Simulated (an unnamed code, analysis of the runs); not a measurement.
# Scatterers in a linear Y chain, part 4 of 5

Wanted: T(E), conductance and thermopower of the chain with each of a few defects.

unnamed code; DFT PBEsol, plane waves, PAW; relaxation of a chain's period (the session's first sound run).

So far, transmission at the energy nearest the Fermi level, one spin: step 5 (transmission, 13 atoms, spin none, defect S placed at the side, top site) 2.53; step 7 (transmission between the leads, 12 atoms, spin none, defect one atom moved …) 3.99.

**8. Conductance and thermopower from T(E), 12 atoms**

This step: Landauer integrals over the computed T(E), interpolated linearly between its energies (analysis of the runs above).

This step gave:

```
conductance at 300 K, interpolated from T(E) : 3.992 G₀
thermopower at 300 K                         : -0.06124 μV/K
Lorenz number over L0                        : 0.9989
```

T(E) held rigid; rough near sharp steps of T(E). The conductance at 300 K by shift of the leads' level:

shift of the leads' level (eV), conductance at 300 K (G₀) and a bar from the least value:
```
     -1.6       1.00 
     -1.4       1.00 
     -1.2       1.00 
     -1.0       1.00 
     -0.8       1.00 
     -0.6       1.19 #
     -0.4       2.73 ##########
     -0.2       3.94 ##################
      0.0       3.99 ##################
      0.2       3.99 ##################
      0.4       4.04 ##################
      0.6       4.97 ########################
      0.8       5.84 #############################
      1.0       5.94 ##############################
      1.2       5.68 ############################
      1.4       4.01 ##################
      1.6       3.98 ##################
```

T(E) held rigid; rough near sharp steps of T(E). Thermopower at 300 K against shift of the leads' level:

| shift of the leads' level (eV) | thermopower at 300 K (μV/K) |
| --- | --- |
| -1.6 | 0.00361 |
| -1.4 | -0.00704 |
| -1.2 | -0.00441 |
| -1.0 | -5.5e-4 |
| -0.8 | -0.0828 |
| -0.6 | -36.9 |
| -0.4 | -13.1 |
| -0.2 | -2.36 |
| 0.0 | -0.0612 |
| 0.2 | 0.0244 |
| 0.4 | -4.43 |
| 0.6 | -2.09 |
| 0.8 | -3.63 |
| 1.0 | 0.365 |
| 1.2 | 5.79 |
| 1.4 | 3.27 |
| 1.6 | 0.0617 |

The two levels move by half the bias each and T(E) is held rigid. The current from the zero-bias T(E) by bias:

| bias (V) | current from the zero-bias T(E) (μA) |
| --- | --- |
| 0.000 | 0 |
| 0.100 | 30.9 |
| 0.200 | 61.8 |
| 0.300 | 92.7 |
| 0.400 | 124 |
| 0.500 | 154 |
| 0.600 | 184 |
| 0.700 | 212 |
| 0.800 | 239 |
| 0.900 | 265 |
| 1.000 | 292 |
| 1.100 | 318 |
| 1.200 | 343 |
| 1.300 | 366 |
| 1.400 | 390 |
| 1.500 | 415 |
| 1.600 | 441 |
| 1.700 | 468 |
| 1.800 | 495 |
| 1.900 | 522 |
| 2.000 | 548 |

The thermopower is -0.0612 μV/K. The Lorenz ratio is 1.00, where the Wiedemann-Franz law gives 1. Moving the level by up to 0.1 eV either way gives -0.32 to 0.0040 μV/K.

**9. Relaxing the junction, 14 atoms, spin collinear, defect CO placed at the side, top site**

This step: DFT PBEsol, plane waves, PAW; relaxation of a junction in a chain, ends held (unnamed code).

System of this step: linear Y chain, CO placed at the side, top site. The cell holds 14 atoms: 12 Y, 1 C and 1 O. Cell: a = 7.500 Å, b = 7.500 Å, c = 35.014 Å, α = 90.0°, β = 90.0°, γ = 90.0°. Regions: held atoms, 7 atoms (7 Y); free atoms, 7 atoms (5 Y, 1 C and 1 O). Vacuum lies along a and b. The structure's axis is c.

7 atoms at the defect are free to relax, while 7 stay where the perfect chain has them, so that the ends still repeat as a lead.

The input, input.yaml:

```yaml
crystal:
  lattice:
    - [7.5, 0.0, 0.0]
    - [0.0, 7.5, 0.0]
    - [0.0, 0.0, 35.0136433965]
  atoms:
    - { symbol: "Y", position: [0.5, 0.5, 0.0] }
    - { symbol: "Y", position: [0.5, 0.5, 0.083333333] }
    - { symbol: "Y", position: [0.5, 0.5, 0.166666667] }
    - { symbol: "Y", position: [0.5, 0.5, 0.25] }
    - { symbol: "Y", position: [0.5, 0.5, 0.333333333] }
    - { symbol: "Y", position: [0.5, 0.5, 0.416666667] }
    - { symbol: "Y", position: [0.5, 0.5, 0.5] }
    - { symbol: "Y", position: [0.5, 0.5, 0.583333333] }
    - { symbol: "Y", position: [0.5, 0.5, 0.666666667] }
    - { symbol: "Y", position: [0.5, 0.5, 0.75] }
    - { symbol: "Y", position: [0.5, 0.5, 0.833333333] }
    - { symbol: "Y", position: [0.5, 0.5, 0.916666667] }
    - { symbol: C, position: [0.5, 0.844026667, 0.5] }
    - { symbol: O, position: [0.5, 0.99736, 0.5], spin: 0.3 }
magnetization:
  spin_polarized: true
kpoints:
  mp_grid: { grid: [1, 1, 2] }
scf:
  occupations: { method: fermi_dirac, width: 0.05 }
hamiltonian:
  xc: pbesol
relax:
  constraints: [{ sites: [0, 1, 2, 3, 9, 10, 11] }]
  f_tol: 0.03
  max_steps: 40
```

Command:

```
> dft run input.yaml --threads 4 --pin off --max-ram 8192MiB --backend cpu --events-out ev --progress --plain --runs-dir out
```

Numbers of over 12 decimals in the logs are rounded to 6 here.

Log:

```text
[...]
Crystal: 14 atoms, lattice volume = 1969.517 Å³
Basis set: ecut = 420 eV, 38549 PW (Γ), exchange–correlation on 108×108×480 points (8 copies of the dense FFT grid, shifted against one another)
Bands: 86, of which v1, the nominal top of the filled ones, is band 71 counted from 1 (70 counted from 0)
Symmetry: 4 space group operations
[...]
k-points: 2
[...]
Starting moments: Σ|m| = 0.3 μB on 1 of 14 sites
[...]
SCF iter   1: F=—  HF=-46317.468563 eV  |F-HF|=—  |Δ(HF+E_count)|=         —  Δρ=1.36e-2 (↑1.32e-2 ↓1.36e-2)  dr2=3.28e1  dr2_m=5.49e-2  M=0.021 μB ∫|m|=0.122 μB  β_m=0.30  ethr=3.10e-3  ⟨swp⟩=6.8  Hψ=1449  notcnv=0
[...]
SCF iter  44: F=-46311.580836 eV  HF=-46311.580836 eV  |F-HF|=1.95e-7  |Δ(HF+E_count)|=   3.37e-6  Δρ=4.02e-6 (↑4.02e-6 ↓3.06e-6)  dr2=7.99e-7  dr2_m=1.98e-7  M=-0.283 μB ∫|m|=6.747 μB  ethr=5.48e-11  ⟨swp⟩=5.0  Hψ=909  notcnv=0
at 17 of the mixer's solves, the last at iteration 35, it left a direction of its history that read negative out of its fit and stepped the other way along it
SCF 1 converged in 44 iterations: F = -46311.580836 eV  dr2 = 7.99e-7
[...]
relax step   1: F+E_penalty+E_count = -46311.58083560 eV  Δ(F+E_penalty+E_count) = +0.000e0 eV  max|allowed force component| = 2.098e0 eV/Å  Δτ_max = 0.0000 Å  (44 SCF iters, dr2 threshold 2.25e-5 eV, accepted)
[...]
Starting moments: Σ|m| = 0.3 μB on 1 of 14 sites; this step starts from the density that it was given
[...]
SCF iter   1: F=—  HF=-46312.143800 eV  |F-HF|=—  |Δ(HF+E_count)|=         —  Δρ=5.88e-3 (↑5.88e-3 ↓4.16e-3)  dr2=9.41e0  dr2_m=5.06e-2  M=0.210 μB ∫|m|=7.035 μB  β_m=0.30  ethr=3.10e-3  ⟨swp⟩=6.0  Hψ=968  notcnv=0
[...]
SCF iter  10: F=-46311.786925 eV  HF=-46311.786950 eV  |F-HF|=2.48e-5  |Δ(HF+E_count)|=   7.31e-5  Δρ=1.38e-5 (↑1.20e-5 ↓1.38e-5)  dr2=3.15e-5  dr2_m=6.92e-7  M=0.560 μB ∫|m|=7.606 μB  ethr=2.86e-8  ⟨swp⟩=3.0  Hψ=1210  notcnv=0
SCF 2 converged in 10 iterations: F = -46311.786925 eV  dr2 = 3.15e-5
relax step   2: F+E_penalty+E_count = -46311.78692501 eV  Δ(F+E_penalty+E_count) = -2.061e-1 eV  max|allowed force component| = 1.219e0 eV/Å  Δτ_max = 0.1945 Å  (10 SCF iters, dr2 threshold 1.00e-4 eV, accepted)
[...]
SCF iter  11: F=-46312.056367 eV  HF=-46312.056376 eV  |F-HF|=9.13e-6  |Δ(HF+E_count)|=   1.34e-5  Δρ=8.65e-6 (↑8.00e-6 ↓8.65e-6)  dr2=1.20e-5  dr2_m=9.29e-7  M=0.325 μB ∫|m|=8.162 μB  ethr=6.85e-9  ⟨swp⟩=2.0  Hψ=1163  notcnv=0
SCF 3 converged in 11 iterations: F = -46312.056367 eV  dr2 = 1.20e-5
relax step   3: F+E_penalty+E_count = -46312.05636701 eV  Δ(F+E_penalty+E_count) = -2.694e-1 eV  max|allowed force component| = 5.121e-1 eV/Å  Δτ_max = 0.1951 Å  (11 SCF iters, dr2 threshold 9.29e-5 eV, accepted)
[... from here on, the SCF cycles and remarks between the steps are left out ...]
relax step   4: F+E_penalty+E_count = -46312.34607972 eV  Δ(F+E_penalty+E_count) = -2.897e-1 eV  max|allowed force component| = 5.831e-1 eV/Å  Δτ_max = 0.1951 Å  (9 SCF iters, dr2 threshold 4.63e-5 eV, accepted)
relax step   5: F+E_penalty+E_count = -46312.67409445 eV  Δ(F+E_penalty+E_count) = -3.280e-1 eV  max|allowed force component| = 7.301e-1 eV/Å  Δτ_max = 0.1950 Å  (9 SCF iters, dr2 threshold 6.00e-5 eV, accepted)
relax step   6: F+E_penalty+E_count = -46313.03676864 eV  Δ(F+E_penalty+E_count) = -3.627e-1 eV  max|allowed force component| = 1.037e0 eV/Å  Δτ_max = 0.1939 Å  (9 SCF iters, dr2 threshold 1.00e-4 eV, accepted)
relax step   7: F+E_penalty+E_count = -46313.37268904 eV  Δ(F+E_penalty+E_count) = -3.359e-1 eV  max|allowed force component| = 7.315e-1 eV/Å  Δτ_max = 0.1948 Å  (14 SCF iters, dr2 threshold 1.00e-4 eV, accepted)
relax step   8: F+E_penalty+E_count = -46313.83879503 eV  Δ(F+E_penalty+E_count) = -4.661e-1 eV  max|allowed force component| = 1.215e0 eV/Å  Δτ_max = 0.1952 Å  (19 SCF iters, dr2 threshold 1.00e-4 eV, accepted)
relax step   9: F+E_penalty+E_count = -46314.44385125 eV  Δ(F+E_penalty+E_count) = -6.051e-1 eV  max|allowed force component| = 8.889e-1 eV/Å  Δτ_max = 0.1950 Å  (49 SCF iters, dr2 threshold 1.00e-4 eV, accepted)
relax step  10: F+E_penalty+E_count = -46315.07473364 eV  Δ(F+E_penalty+E_count) = -6.309e-1 eV  max|allowed force component| = 1.223e0 eV/Å  Δτ_max = 0.1950 Å  (13 SCF iters, dr2 threshold 1.00e-4 eV, accepted)
relax step  11: F+E_penalty+E_count = -46315.44802945 eV  Δ(F+E_penalty+E_count) = -3.733e-1 eV  max|allowed force component| = 1.307e0 eV/Å  Δτ_max = 0.1950 Å  (11 SCF iters, dr2 threshold 1.00e-4 eV, accepted)
relax step  12: F+E_penalty+E_count = -46315.42124800 eV  Δ(F+E_penalty+E_count) = +2.678e-2 eV  max|allowed force component| = 1.864e0 eV/Å  Δτ_max = 0.1925 Å  (11 SCF iters, dr2 threshold 1.00e-4 eV, rejected (line search))
relax step  13: F+E_penalty+E_count = -46315.51035718 eV  Δ(F+E_penalty+E_count) = -6.233e-2 eV  max|allowed force component| = 4.817e-1 eV/Å  Δτ_max = 0.0938 Å  (18 SCF iters, accepted)
relax step  14: F+E_penalty+E_count = -46315.54381991 eV  Δ(F+E_penalty+E_count) = -3.346e-2 eV  max|allowed force component| = 1.915e-1 eV/Å  Δτ_max = 0.0974 Å  (9 SCF iters, dr2 threshold 3.15e-5 eV, accepted)
relax step  15: F+E_penalty+E_count = -46315.56107514 eV  Δ(F+E_penalty+E_count) = -1.726e-2 eV  max|allowed force component| = 6.849e-2 eV/Å  Δτ_max = 0.1500 Å  (12 SCF iters, dr2 threshold 4.98e-6 eV, accepted)
relax step  16: F+E_penalty+E_count = -46315.57542717 eV  Δ(F+E_penalty+E_count) = -1.435e-2 eV  max|allowed force component| = 5.088e-2 eV/Å  Δτ_max = 0.1951 Å  (17 SCF iters, accepted)
relax step  17: F+E_penalty+E_count = -46315.58323705 eV  Δ(F+E_penalty+E_count) = -7.810e-3 eV  max|allowed force component| = 8.309e-2 eV/Å  Δτ_max = 0.1954 Å  (17 SCF iters, accepted)
relax step  18: F+E_penalty+E_count = -46315.58895376 eV  Δ(F+E_penalty+E_count) = -5.717e-3 eV  max|allowed force component| = 5.053e-2 eV/Å  Δτ_max = 0.1951 Å  (12 SCF iters, dr2 threshold 3.81e-6 eV, accepted)
relax step  19: F+E_penalty+E_count = -46315.59481931 eV  Δ(F+E_penalty+E_count) = -5.866e-3 eV  max|allowed force component| = 2.410e-2 eV/Å  Δτ_max = 0.1967 Å  (14 SCF iters, dr2 threshold 9.45e-7 eV, accepted)
relax step  20: F+E_penalty+E_count = -46315.59481957 eV  Δ(F+E_penalty+E_count) = -2.637e-7 eV  max|allowed force component| = 2.395e-2 eV/Å  Δτ_max = 0.0000 Å  (4 SCF iters, accepted)
relax step  21: F+E_penalty+E_count = -46315.59846483 eV  Δ(F+E_penalty+E_count) = -3.645e-3 eV  max|allowed force component| = 7.834e-3 eV/Å  Δτ_max = 0.1950 Å  (17 SCF iters, accepted)
relax step  22: F+E_penalty+E_count = -46315.59964776 eV  Δ(F+E_penalty+E_count) = -1.183e-3 eV  max|allowed force component| = 1.347e-2 eV/Å  Δτ_max = 0.1950 Å  (16 SCF iters, accepted)
SCF iter   1: F=—  HF=-46315.648852 eV  |F-HF|=—  |Δ(HF+E_count)|=         —  Δρ=1.87e-3 (↑1.77e-3 ↓1.87e-3)  dr2=2.16e-1  dr2_m=2.31e-3  M=-2.285 μB ∫|m|=7.944 μB  β_m=0.30  ethr=1.44e-3  ⟨swp⟩=4.0  Hψ=603  notcnv=0
[...]
SCF iter  14: F=-46315.599795 eV  HF=-46315.599795 eV  |F-HF|=5.68e-9  |Δ(HF+E_count)|=   4.00e-8  Δρ=2.83e-7 (↑2.45e-7 ↓2.83e-7)  dr2=1.31e-8  dr2_m=8.63e-10  M=-2.251 μB ∫|m|=7.909 μB  ethr=2.81e-11  ⟨swp⟩=3.0  Hψ=1462  notcnv=0
SCF 23 converged in 14 iterations: F = -46315.599795 eV  dr2 = 1.31e-8
relax step  23: F+E_penalty+E_count = -46315.59979513 eV  Δ(F+E_penalty+E_count) = -1.474e-4 eV  max|allowed force component| = 1.027e-2 eV/Å  Δτ_max = 0.0883 Å  (14 SCF iters, accepted)
an SCF from antiferromagnetic starting moments (-0.38, 0.00, -0.49, 0.30, 0.60, 0.00, 0.00, 0.00, -0.60, -0.30, 0.49, 0.00, 0.00, 0.30 Bohr magnetons, atom by atom) was not made, so that it is not known whether that order lies lower: the deck asks for what bars it, or types moments that do (magnetization.spin_polarized, in the input reference, names some of the keys), or the run goes by scf.lower_state_search: light, the default, which as a rule tries one only behind a close that has lost an order of both signs, or on which an open d or half-filled 4f shell of a PAW file has lost a moment that was set nearer to Hund's than to what is left; [rest of the remark cut]
SCF converged after 14 iterations
Magnetization: -2.2509 μB (69.8746 up, 72.1254 down)
Absolute magnetization: 7.9143 μB (∫|ρ↑−ρ↓|, with the PAW one-centre terms)
[...]
Per-site moments (μB) at R_I (Å): [(-0.350199, 1.203594), (0.115865, 1.203594), (0.461266, 1.203594), (-0.275617, 1.179057), (-0.548747, 1.179057), (-0.025075, 0.914477), (-0.00293603, 0.851892), (-0.025075, 0.914477), (-0.548747, 1.179057), (-0.275617, 1.179057), (0.461266, 1.203594), (0.115865, 1.203594), (0.00129963, 0.580500), (-0.000710069, 0.580500)]
Free energy (F): -46315.599795 eV
[...]
Internal energy: -46315.419241 eV  (E = F + TS)
E sigma→0 (E₀):  -46315.509518 eV
Entropy (-TS):   -0.180554 eV (-12.897 meV/atom)
Fermi energy:    -0.281025 eV
[...]
--- Forces (eV/Å), atoms counted from 1 ---
  atom   1  Y      0.00000000     0.00721701     0.00000000
  atom   2  Y      0.00000000    -0.00756319     0.00326830
  atom   3  Y      0.00000000     0.00205404    -0.22189462
  atom   4  Y      0.00000000     0.00132037     0.44475238
  atom   5  Y      0.00000000     0.00150354     0.01026652
  atom   6  Y      0.00000000    -0.00172095    -0.00245803
  atom   7  Y      0.00000000    -0.00010914     0.00000000
  atom   8  Y      0.00000000    -0.00172095     0.00245803
  atom   9  Y      0.00000000     0.00150354    -0.01026652
  atom  10  Y      0.00000000     0.00132037    -0.44475238
  atom  11  Y      0.00000000     0.00205404     0.22189462
  atom  12  Y      0.00000000    -0.00756319    -0.00326830
  atom  13  C      0.00000000     0.00888734     0.00000000
  atom  14  O      0.00000000    -0.00717971     0.00000000
  max |Σ_I F_I| component: 3.14e-6 eV/Å
--- Relaxed structure (23 steps of the walk, 22 accepted, 0 SCFs on fresh bases) ---
  F+E_penalty+E_count = -46315.59979513 eV   max|allowed force component| = 1.027e-2 eV/Å
  atoms:
    - { symbol: Y, position: [0.5, 0.5, 0.0] }
    - { symbol: Y, position: [0.5, 0.5, 0.083333333] }
    - { symbol: Y, position: [0.5, 0.5, 0.166666667] }
    - { symbol: Y, position: [0.5, 0.5, 0.25] }
    - { symbol: Y, position: [0.5, 0.507991, 0.331617] }
    - { symbol: Y, position: [0.5, 0.527456, 0.439790] }
    - { symbol: Y, position: [0.5, 0.155899, 0.5] }
    - { symbol: Y, position: [0.5, 0.527456, 0.560210] }
    - { symbol: Y, position: [0.5, 0.507991, 0.668383] }
    - { symbol: Y, position: [0.5, 0.5, 0.75] }
    - { symbol: Y, position: [0.5, 0.5, 0.833333333] }
    - { symbol: Y, position: [0.5, 0.5, 0.916666667] }
    - { symbol: C, position: [0.5, 0.431258, 0.5] }
    - { symbol: O, position: [0.5, 0.618895, 0.5] }
```

The job ended after 6.7 min (4 threads of Intel Xeon Platinum 8488C (Sapphire Rapids), shared host; peak memory 3.4 GiB).

Step by step (22 of 23):

| step | energy less that of the first step (eV) | largest force component (eV/Å) |
| --- | --- | --- |
| 1 | 0.0000 | 2.0976 |
| 2 | -0.2061 | 1.2193 |
| 3 | -0.4755 | 0.5121 |
| 4 | -0.7652 | 0.5831 |
| 5 | -1.0933 | 0.7301 |
| 6 | -1.4559 | 1.0374 |
| 7 | -1.7919 | 0.7315 |
| 8 | -2.2580 | 1.2148 |
| 9 | -2.8630 | 0.8889 |
| 10 | -3.4939 | 1.2232 |
| 11 | -3.8672 | 1.3074 |
| 13 | -3.9295 | 0.4817 |
| 14 | -3.9630 | 0.1915 |
| 15 | -3.9802 | 0.0685 |
| 16 | -3.9946 | 0.0509 |
| 17 | -4.0024 | 0.0831 |
| 18 | -4.0081 | 0.0505 |
| 19 | -4.0140 | 0.0241 |
| 20 | -4.0140 | 0.0240 |
| 21 | -4.0176 | 0.0078 |
| 22 | -4.0188 | 0.0135 |
| 23 | -4.0190 | 0.0103 |

Relaxation step 12 was tried and not accepted.

The run keeps the 4 symmetry operations that it works with, so distortions that break them were not tested.

The atoms that moved most (Å):

| atom | dx | dy | dz | length |
| --- | --- | --- | --- | --- |
| C13 | 0.000 | -3.096 | 0.000 | 3.096 |
| O14 | 0.000 | -2.838 | 0.000 | 2.838 |
| Y7 | 0.000 | -2.581 | 0.000 | 2.581 |
| Y6 | 0.000 | 0.206 | 0.810 | 0.835 |
| Y8 | 0.000 | 0.206 | -0.810 | 0.835 |
| Y9 | 0.000 | 0.060 | 0.060 | 0.085 |
| Y5 | 0.000 | 0.060 | -0.060 | 0.085 |

The relaxed structure:

```
Y C O
1.0
     7.50000    0.00000    0.00000
     0.00000    7.50000    0.00000
     0.00000    0.00000   35.01364
Y C O
12 1 1
Direct
  0.50000 0.50000 0.00000
  0.50000 0.50000 0.08333
  0.50000 0.50000 0.16667
  0.50000 0.50000 0.25000
  0.50000 0.50799 0.33162
  0.50000 0.52746 0.43979
  0.50000 0.15590 0.50000
  0.50000 0.52746 0.56021
  0.50000 0.50799 0.66838
  0.50000 0.50000 0.75000
  0.50000 0.50000 0.83333
  0.50000 0.50000 0.91667
  0.50000 0.43126 0.50000
  0.50000 0.61889 0.50000
```

This step gave:

```
energy at zero smearing : -46315.5095 eV
total moment            : -2.251 μB
absolute moment         : 7.914 μB
```

Site moment by atom:

| atom | site moment (μB) |
| --- | --- |
| Y1 | -0.350 |
| Y2 | 0.116 |
| Y3 | 0.461 |
| Y4 | -0.276 |
| Y5 | -0.549 |
| Y6 | -0.025 |
| Y7 | -0.003 |
| Y8 | -0.025 |
| Y9 | -0.549 |
| Y10 | -0.276 |
| Y11 | 0.461 |
| Y12 | 0.116 |
| C13 | 0.001 |
| O14 | -0.001 |

The largest force component on a free atom ends at 0.010 eV/Å, under the limit of 0.03. C ends nearest to O at 1.41 Å, Y at 2.07 Å, Y at 2.23 Å and Y at 2.23 Å. 3 atoms of the wire itself, hydrogen apart, moved by over 0.45 Å, up to 2.58 Å.

[end of part 4 of 5]

[Logs are printed without paths, hosts, clocks, repeated set-up lines and the standing remarks that a program may print on its own settings, such as how far it seeks lower states.]

[Hosts, paths, dates, database ids (printed as entryN), source tags and the programs' standing remarks are cut or masked in the printed files.]
